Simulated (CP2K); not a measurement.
**NEXAFS of fluoroethylene carbonate from linear-response TDDFT**

Aim: the absorption lines of gas-phase fluoroethylene carbonate (F K edge), atom by atom, and how they depend on functional, basis and the core-level correction.

Calculated with CP2K 2026.2; linear-response TDDFT with core-valence separation, all-electron GAPW.

This is a report of a sequence of runs, with most program output left out.

## (1) Set-up

Bond lengths: F1–C2 1.356 Å, C2–C3 1.493 Å, C3–O4 1.417 Å, O4–C5 1.367 Å, C5–O6 1.219 Å, C2–O7 1.404 Å, C5–O7 1.363 Å, C2–H8 1.093 Å, C3–H9 1.093 Å, C3–H10 1.095 Å. Angles: F1–C2–C3 110.4°, F1–C2–O7 107.5°, F1–C2–H8 108.9°, C3–C2–O7 104.1°, C3–C2–H8 113.6°, O7–C2–H8 112.2°, C2–C3–O4 102.7°, C2–C3–H9 112.8°, C2–C3–H10 112.6°, O4–C3–H9 110.3°, O4–C3–H10 108.1°, H9–C3–H10 109.9°, C3–O4–C5 106.6°, O4–C5–O6 124.1°.

## (2) Geometry

The start structure is a rough guess, built from the bonding pattern.

run.inp

```
&GLOBAL
  PROJECT mol
  RUN_TYPE GEO_OPT
  PRINT_LEVEL LOW
  PREFERRED_DIAG_LIBRARY SCALAPACK
&END GLOBAL
&MOTION
  &GEO_OPT
    OPTIMIZER BFGS
    MAX_ITER 60
    MAX_FORCE 6.0E-4
    MAX_DR 6.0E-3
    RMS_DR 3.0E-3
  &END GEO_OPT
&END MOTION
&FORCE_EVAL
  &DFT
    BASIS_SET_FILE_NAME BASIS_MOLOPT_UZH
    POTENTIAL_FILE_NAME POTENTIAL_UZH
    CHARGE 0
    &MGRID
      CUTOFF 320
      REL_CUTOFF 40
    &END MGRID
    &SCF
      EPS_SCF 1.0E-6
      MAX_SCF 60
    &END SCF
    &XC
      &XC_FUNCTIONAL PBE
      &END XC_FUNCTIONAL
    &END XC
  &END DFT
  &SUBSYS
    &CELL
      ABC 12 12 12
      PERIODIC XYZ
    &END CELL
    &TOPOLOGY
      &CENTER_COORDINATES
      &END CENTER_COORDINATES
    &END TOPOLOGY
    &COORD
      F    -1.070800    1.175500   -1.040900
      C    -0.561000    0.761300    0.145500
      C    -0.619400   -0.727300    0.245100
      O     0.573000   -1.131200   -0.406000
      C     1.423900   -0.061700   -0.363100
      O     2.596600   -0.108700   -0.692900
      O     0.813400    1.049600    0.137300
      H    -1.086000    1.275200    0.954800
      H    -1.490700   -1.151900   -0.260000
      H    -0.579000   -1.080800    1.280300
    &END COORD
    &KIND F
      BASIS_SET TZV2P-MOLOPT-PBE-GTH-q7
      POTENTIAL GTH-PBE-q7
    &END KIND
    &KIND C
      BASIS_SET TZV2P-MOLOPT-PBE-GTH-q4
      POTENTIAL GTH-PBE-q4
    &END KIND
    &KIND O
      BASIS_SET TZV2P-MOLOPT-PBE-GTH-q6
      POTENTIAL GTH-PBE-q6
    &END KIND
    &KIND H
      BASIS_SET TZV2P-MOLOPT-PBE-GTH-q1
      POTENTIAL GTH-PBE-q1
    &END KIND
  &END SUBSYS
&END FORCE_EVAL
```

Run with:

```console
> OMP_NUM_THREADS=2 cp2k.psmp -i run.inp -o run.out
```

Elapsed: 7.3 min, on 2 threads of Arm Neoverse V2, shared host; peak memory 1 GiB.

The optimisation converged. Bond lengths (Å): F1–C2 1.403, C2–C3 1.523, C2–O7 1.414, C3–O4 1.446, O4–C5 1.367, C5–O6 1.196, C5–O7 1.403, C–H 1.094 to 1.099.

## (3) F K edge, PBEh(45%), aug-cc-pVDZ

One atom of each bonding pattern is excited: F1 (bonded to C).

run.inp

```
&GLOBAL
  PROJECT mol
  RUN_TYPE ENERGY
  PRINT_LEVEL LOW
  PREFERRED_DIAG_LIBRARY SCALAPACK
&END GLOBAL
&FORCE_EVAL
  &DFT
    BASIS_SET_FILE_NAME EMSL_BASIS_SETS
    POTENTIAL_FILE_NAME POTENTIAL
    AUTO_BASIS RI_XAS MEDIUM
    CHARGE 0
    &MGRID
      CUTOFF 300
      REL_CUTOFF 50
      NGRIDS 5
    &END MGRID
    &QS
      METHOD GAPW
    &END QS
    &POISSON
      PERIODIC NONE
      PSOLVER WAVELET
    &END POISSON
    &SCF
      SCF_GUESS ATOMIC
      EPS_SCF 1.0E-07
      MAX_SCF 60
    &END SCF
    &XC
      &XC_FUNCTIONAL
        &HYB_GGA_XC_PBEH
          _BETA 0.45
        &END HYB_GGA_XC_PBEH
      &END XC_FUNCTIONAL
      &HF
        FRACTION 0.45
        &MEMORY
          MAX_MEMORY 3600
        &END MEMORY
      &END HF
    &END XC
    &XAS_TDP
      &DONOR_STATES
        DEFINE_EXCITED BY_INDEX
        ATOM_LIST 1
        STATE_TYPES 1s
        N_SEARCH 7
        LOCALIZE
      &END DONOR_STATES
      TAMM_DANCOFF T
      N_EXCITED 30
      GRID F 150 200
      &KERNEL
        RI_REGION 3
        &XC_FUNCTIONAL
          &HYB_GGA_XC_PBEH
            _BETA 0.45
          &END HYB_GGA_XC_PBEH
        &END XC_FUNCTIONAL
        &EXACT_EXCHANGE
          FRACTION 0.45
        &END EXACT_EXCHANGE
      &END KERNEL
    &END XAS_TDP
    &LOCALIZE
    &END LOCALIZE
  &END DFT
  &SUBSYS
    &CELL
      ABC 13 13 13
      PERIODIC NONE
    &END CELL
    &TOPOLOGY
      &CENTER_COORDINATES
      &END CENTER_COORDINATES
    &END TOPOLOGY
    &COORD
      F    -1.136065    1.174984   -1.060593
      C    -0.581248    0.762982    0.160665
      C    -0.624768   -0.756849    0.243516
      O     0.636653   -1.141284   -0.348794
      C     1.472815   -0.060476   -0.344932
      O     2.613026   -0.066869   -0.706824
      O     0.800206    1.063495    0.158791
      H    -1.075340    1.322414    0.962363
      H    -1.441963   -1.183612   -0.346169
      H    -0.663317   -1.114785    1.281977
    &END COORD
    &KIND F
      BASIS_SET aug-cc-pVDZ
      POTENTIAL ALL
    &END KIND
    &KIND C
      BASIS_SET aug-cc-pVDZ
      POTENTIAL ALL
    &END KIND
    &KIND O
      BASIS_SET aug-cc-pVDZ
      POTENTIAL ALL
    &END KIND
    &KIND H
      BASIS_SET aug-cc-pVDZ
      POTENTIAL ALL
    &END KIND
  &END SUBSYS
&END FORCE_EVAL
```

Run time: 64 s. Hardware: 2 threads; peak memory 1.9 GiB; 1.8 min of CPU time.

188 basis functions. The leading line of an atom is its first one with 35 % of the strongest within 2.5 eV of its lowest line over the strength cut. The first lines with a strength over 0.0015, states within 0.01 eV together:

```csv
atom,energy (eV),states,"strength, one atom"
F1 (bonded to C),683.08,1,0.0362
,684.43,1,0.0020
,684.81,1,0.0047
,685.41,1,0.0020
,685.53,1,0.0019
,686.68,1,0.0034
,686.95,1,0.0036
```

On this uncorrected scale the thresholds (GW2X ionisation energy less its shift, from the run below) lie at F1 686.4 eV; lines above them are discretised continuum.

Broadened with Gaussians of full width 0.5 eV, alike atoms added (oscillator strength per eV; rows of zeros left out):

```
E (eV)    sum
682.50  0.002
682.75  0.021
683.00  0.063
683.25  0.049
683.50  0.010
684.25  0.003
684.50  0.007
684.75  0.010
685.00  0.008
685.25  0.007
685.50  0.007
685.75  0.003
686.00  0.001
686.25  0.003
686.50  0.008
686.75  0.012
687.00  0.011
687.25  0.007
687.50  0.004
687.75  0.004
688.00  0.003
688.25  0.003
688.50  0.004
688.75  0.004
689.00  0.002
689.25  0.002
689.50  0.011
689.75  0.020
690.00  0.016
690.25  0.005
690.50  0.004
690.75  0.004
691.00  0.001
691.25  0.003
691.50  0.007
691.75  0.009
692.00  0.007
```

## (4) GW2X correction, F K edge

Changed: GW2X switched on. The orbitals of the earlier run with this functional and basis are copied in, so most of the SCF is skipped.

Edit run.inp of step 3 so:

```diff
@@ -25,3 +25,3 @@
     &SCF
-      SCF_GUESS ATOMIC
+      SCF_GUESS RESTART
       EPS_SCF 1.0E-07
@@ -64,2 +64,4 @@
       &END KERNEL
+      &GW2X
+      &END GW2X
     &END XAS_TDP
```

Wall time 21 s (2 threads); peak memory 2 GiB.

The closing ENERGY line (-439.427 Ha) differs from the SCF total energy (-441.257 Ha); it is printed after the GW2X step and isn't used here.

Against PBEh(45%) in aug-cc-pVDZ, the leading line moves by +6.26 eV, to 689.34 eV.

```
atom  GW2X shift (eV)  core ionisation energy (eV)  leading line (eV)  term value (eV)
  F1             6.27                       692.71             689.34             3.37
```

## (5) Another functional, F K edge

Changed: functional from PBEh(45%) to PBE.

Edit run.inp of step 3 so:

```diff
@@ -31,12 +31,5 @@
       &XC_FUNCTIONAL
-        &HYB_GGA_XC_PBEH
-          _BETA 0.45
-        &END HYB_GGA_XC_PBEH
+        &PBE
+        &END PBE
       &END XC_FUNCTIONAL
-      &HF
-        FRACTION 0.45
-        &MEMORY
-          MAX_MEMORY 3600
-        &END MEMORY
-      &END HF
     &END XC
@@ -56,9 +49,5 @@
         &XC_FUNCTIONAL
-          &HYB_GGA_XC_PBEH
-            _BETA 0.45
-          &END HYB_GGA_XC_PBEH
+          &PBE
+          &END PBE
         &END XC_FUNCTIONAL
-        &EXACT_EXCHANGE
-          FRACTION 0.45
-        &END EXACT_EXCHANGE
       &END KERNEL
```

Elapsed: 44 s, on 2 threads; peak memory 1.2 GiB; 67 s of CPU time.

Against PBEh(45%) in aug-cc-pVDZ, the leading line moves by -20.95 eV, to 662.13 eV; the strength of F1's goes from 0.0362 to 0.0059, so the two may not be the same state. The next line of F1 over the strength cut lies 1.78 eV higher, against 1.35.

## (6) Another basis, F K edge

Changed: basis from aug-cc-pVDZ to 6-311G**.

Edit run.inp of step 3 so:

```diff
@@ -90,3 +90,3 @@
     &KIND F
-      BASIS_SET aug-cc-pVDZ
+      BASIS_SET 6-311G**
       POTENTIAL ALL
@@ -94,3 +94,3 @@
     &KIND C
-      BASIS_SET aug-cc-pVDZ
+      BASIS_SET 6-311G**
       POTENTIAL ALL
@@ -98,3 +98,3 @@
     &KIND O
-      BASIS_SET aug-cc-pVDZ
+      BASIS_SET 6-311G**
       POTENTIAL ALL
@@ -102,3 +102,3 @@
     &KIND H
-      BASIS_SET aug-cc-pVDZ
+      BASIS_SET 6-311G**
       POTENTIAL ALL
```

It took 35 s on 2 threads; peak memory 1.4 GiB.

Against PBEh(45%) in aug-cc-pVDZ, the leading line moves by -0.76 eV, to 682.32 eV; the strength of F1's goes from 0.0362 to 0.0401. The next line of F1 over the strength cut lies 2.33 eV higher, against 1.35.

```csv
atom,energy (eV),states,"strength, one atom"
F1 (bonded to C),682.32,1,0.0401
,684.65,1,0.0026
,684.82,1,0.0018
,685.07,1,0.0034
```

## (7) A changed run, F K edge

In this try the input is made faulty on purpose, to show what that does.

Edit run.inp of step 3 so:

```diff
@@ -25,3 +25,3 @@
     &SCF
-      SCF_GUESS ATOMIC
+      SCF_GUESS RESTART
       EPS_SCF 1.0E-07
@@ -60,5 +60,2 @@
         &END XC_FUNCTIONAL
-        &EXACT_EXCHANGE
-          FRACTION 0.45
-        &END EXACT_EXCHANGE
       &END KERNEL
```

The job ended after 19 s (2 threads; peak memory 1.9 GiB; 32 s of CPU time).

The input has a fault: exact exchange is left out of the kernel though the ground state has it. Against PBEh(45%) in aug-cc-pVDZ, the leading line moves by +7.60 eV, to 690.68 eV; the strength of F1's goes from 0.0362 to 0.0053, so the two may not be the same state. The next line of F1 over the strength cut lies 0.53 eV higher, against 1.35.

Exact exchange in the kernel carries most of the electron–hole attraction. Without it the lines fall back towards bare orbital-energy differences, higher up and mixed.

```csv
atom,energy (eV),states,"strength, one atom"
F1 (bonded to C),690.68,1,0.0053
,691.21,1,0.0049
,692.39,1,0.0024
,692.90,1,0.0024
```

## (8) The F K edge level by level

```
           level  exact exchange (%)  F1 (eV)
             PBE                   0   662.13
       PBEh(45%)                  45   683.08
PBEh(45%) + GW2X                  45   689.34
```

Leading lines.

## (9) Outcome

| Item | Value |
| --- | --- |
| F 1s ionisation energy, PBEh(45%) + GW2X | F1 692.71 eV |
| F K edge, leading lines, PBEh(45%) + GW2X | F1 689.34 eV |

**Reading.** At the F K edge the leading line of F1 moves from 662.1 eV (PBE) to 683.1 eV (PBEh(45%)); with GW2X it lies at 689.3 eV (PBEh(45%)). Lines are vertical, at one geometry, with no vibrational structure. GW2X ionisation energies and lines can be off by 1 to 2 eV either way, and a good line position may hide errors that cancel. These values hold no scalar relativity, about 0.7 eV for F 1s. Rydberg lines, and the discretised continuum above threshold, depend on the basis and the box.

[Logs are printed without paths, hosts, clocks, repeated set-up lines and the standing remarks that a program may print on its own settings, such as how far it seeks lower states.]

[Hosts, paths, dates, database ids (printed as entryN), source tags and the programs' standing remarks are cut or masked in the printed files.]
